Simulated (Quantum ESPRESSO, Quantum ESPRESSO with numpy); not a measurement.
# KScS2 (invented, CuAu-ordered zincblende type): polar coupling, polarons and model mobilities, part 2 of 2

Wanted: Fröhlich constants, polaron energies and a first estimate of mobilities in KScS2 (invented, CuAu-ordered zincblende type). The cell was relaxed beforehand at this level; its volume lies 14.7 % under that of the starting entry.

Quantum ESPRESSO 7.5; DFT PBE, scalar-relativistic, plane waves, GBRV ultrasoft pseudopotentials.

So far. Step 5 (Zone-centre phonons and dielectric response): The three lowest modes stand at up to 19 cm⁻¹ in size, where pure translations would give zero. Step 6 (dynmat.x): The highest mode in this list at Γ, 342.0 cm⁻¹, has its largest share on Sc (59 % of the kinetic energy). The strongest infrared line lies at 305 cm⁻¹ (E X_5 W_3 I+R), followed by 342 (B_2 X_3 W_2 I+R) and 174 (B_2 X_3 W_2 I+R).

## (7) Zone-centre modes with the field of longitudinal waves

Input file dynmat.in:

```
 &input
    fildyn='g.dyn',
    asr='simple',
    fileig='dynmat.eig',
    q(1)=1.0,
    q(2)=0.0,
    q(3)=0.0,
 /
```

On the command line:

```bash
dynmat.x -in dynmat.in > dynmat.out
```

The program printed:

```text
[banner, memory and clock lines left out]
Program DYNMAT v.7.5

     Reading Dynamical Matrix from file g.dyn
     ...Force constants read
     ...epsilon and Z* read

     Polarizability (A^3 units)
     multiply by 0.513852 for Clausius-Mossotti correction
        30.915798    0.000000    0.000000
         0.000000   30.915798    0.000000
         0.000000    0.000000   21.867309

     IR activities are in (D/A)^2/amu units

# mode   [cm-1]    [THz]      IR
    1     -0.00   -0.0000    0.0000
    2      0.00    0.0000    0.0000
    3      0.00    0.0000    0.0000
[...]
freq (    8) =       5.210519 [THz] =     173.804204 [cm-1]
[...]
freq (    9) =       7.848376 [THz] =     261.793655 [cm-1]
[...]
freq (   10) =       9.131769 [THz] =     304.603016 [cm-1]
[...]
freq (   11) =      10.254346 [THz] =     342.048178 [cm-1]
[...]
freq (   12) =      11.904437 [THz] =     397.089281 [cm-1]
[...]
( -0.787444   0.000000    -0.000000   0.000000     0.000000   0.000000   )
 ( -0.143334   0.000000     0.000000   0.000000     0.000000   0.000000   )
 **************************************************************************
```

Elapsed: 0.47 s, on 1 thread of Arm Neoverse V2, shared host; peak memory 0.15 GiB.

## (8) Zone-centre modes with the field of longitudinal waves

Input file dynmat.in:

```
 &input
    fildyn='g.dyn',
    asr='simple',
    fileig='dynmat.eig',
    q(1)=0.0,
    q(2)=0.0,
    q(3)=1.0,
 /
```

On the command line:

```bash
dynmat.x -in dynmat.in > dynmat.out
```

The program printed:

```text
[banner, memory and clock lines left out]
Program DYNMAT v.7.5

     Reading Dynamical Matrix from file g.dyn
     ...Force constants read
     ...epsilon and Z* read

     Polarizability (A^3 units)
     multiply by 0.513852 for Clausius-Mossotti correction
        30.915798    0.000000    0.000000
         0.000000   30.915798    0.000000
         0.000000    0.000000   21.867309

     IR activities are in (D/A)^2/amu units

# mode   [cm-1]    [THz]      IR
    1     -0.00   -0.0000    0.0000
    2     -0.00   -0.0000    0.0000
    3      0.00    0.0000    0.0000
[...]
freq (    8) =       5.978635 [THz] =     199.425790 [cm-1]
[...]
freq (    9) =       7.848376 [THz] =     261.793655 [cm-1]
[...]
freq (   10) =       9.131769 [THz] =     304.603016 [cm-1]
[...]
freq (   11) =       9.131769 [THz] =     304.603016 [cm-1]
[...]
freq (   12) =      11.149518 [THz] =     371.907889 [cm-1]
[...]
( -0.000000   0.000000     0.000000   0.000000     0.529740   0.000000   )
 ( -0.000000   0.000000     0.000000   0.000000     0.529740   0.000000   )
 **************************************************************************
```

Run time: 0.47 s. Hardware: 1 thread; peak memory 0.15 GiB.

## (9) Polaron and mobility models

The masses and dielectric data now enter closed formulas: Feynman's polaron for polar coupling.

This step: DFT PBE, scalar-relativistic, plane waves, GBRV ultrasoft pseudopotentials (Quantum ESPRESSO with numpy post-processing).

Isotropic Froehlich model, one effective LO mode; binding, v, w, mass and radius near 0 K, while the mobility takes v and w at 300 K. Polarons, by row:

```csv
carrier,Froehlich alpha,alpha hw (meV),Feynman binding energy (meV),v,w,model mass v²/w² (band masses),radius (Å),Hellwarth mobility at 300 K (cm²/Vs)
electron,4.45,184,198,3.79,2.21,2.94,5.09,1.17
hole,5.64,233,259,4.41,1.91,5.31,3.36,0.296
```

Polar modes alone. Table of electron mobility, Hellwarth polaron by temperature:

```csv
temperature (K),"electron mobility, Hellwarth polaron (cm²/Vs)"
100,13.8
150,3.74
200,2.02
300,1.17
400,0.93
500,0.826
700,0.727
```

Polar modes alone. The hole mobility, Hellwarth polaron by temperature:

```csv
temperature (K),"hole mobility, Hellwarth polaron (cm²/Vs)"
100,3.89
150,1.01
200,0.525
300,0.296
400,0.241
500,0.22
700,0.204
```

Formulas: α = (e²/4πε₀ħ)(1/ε∞ − 1/ε₀)√(m/2ħω) with the density-of-states mass of one valley; Feynman's variational v and w at temperature (Ōsaka), with Hellwarth's mobility on the conductivity mass; acoustic rate ∝ D² kT g(E)/C; Brooks–Herring impurities; elastic rates added at each energy, and the polar term solved with its in-scattering on Rode's ladder of energies E ± ħω; hydrogenic level 13.6 eV · m/ε₀² on the conductivity mass.

The models took:

| Item | Value |
| --- | --- |
| masses from | DFT PBE, scalar-relativistic, plane waves, GBRV ultrasoft pseudopotentials  |
| coupling from | DFT PBE, scalar-relativistic, plane waves, GBRV ultrasoft pseudopotentials  |
| ε∞ | 3.838  |
| ε static | 7.038  |
| LO energy | 41.27 meV, effective (Hellwarth-Biaggio B) |
| longitudinal modulus | 52.5 GPa |
| potential reference | deepest semicore band  |
| electron DOS mass | 4.28 m_e, one valley and band |
| electron conductivity mass | 2.48 m_e |
| electron valleys or bands | 2  |
| hole DOS mass | 6.87 m_e, one valley and band |
| hole conductivity mass | 5.33 m_e |
| hole valleys or bands | 2  |

## (10) Summary of results

```yaml
electron_polaron: α = 4.45, binding 198 meV, Hellwarth mobility (polar modes) 1.17 cm²/Vs at 300 K
hole_polaron: α = 5.64, binding 259 meV, Hellwarth mobility (polar modes) 0.296 cm²/Vs at 300 K
```

In words: Both carriers couple with intermediate strength. No relaxation-time mobility is given for the electron: its polar coupling is too strong for a scattering picture. No relaxation-time mobility is given for the hole: its polar coupling is too strong for a scattering picture. The continuum model cannot tell whether a carrier traps itself on a few atoms, as holes do in many halides and oxides. The polaron radius of the hole lies under the size of the cell, where the continuum picture fails. The pressure coefficient in the table follows from the strain along each axis, since pressure strains this cell unevenly. These are closed-form models on parabolic, isotropic bands, good for trends. They leave out intervalley, optical deformation and piezoelectric scattering, so where polar coupling is weak the mobilities can be several times too high, for holes up to ten times. Semilocal functionals usually give gaps that are too small, and light masses that are too light along with them. The structure was built on a prototype and is not known to exist; its stability against other structures was not tested. Below cubic symmetry pressure strains the axes unequally, so the pressure coefficient is built from the potentials along the axes and differs from −a/B.

[Launcher and loader lines and one remark on files are left out of these logs.]

[Logs are printed without paths, hosts, clocks, repeated set-up lines and the standing remarks that a program may print on its own settings, such as how far it seeks lower states.]

[Hosts, paths, dates, database ids (printed as entryN), source tags and the programs' standing remarks are cut or masked in the printed files.]
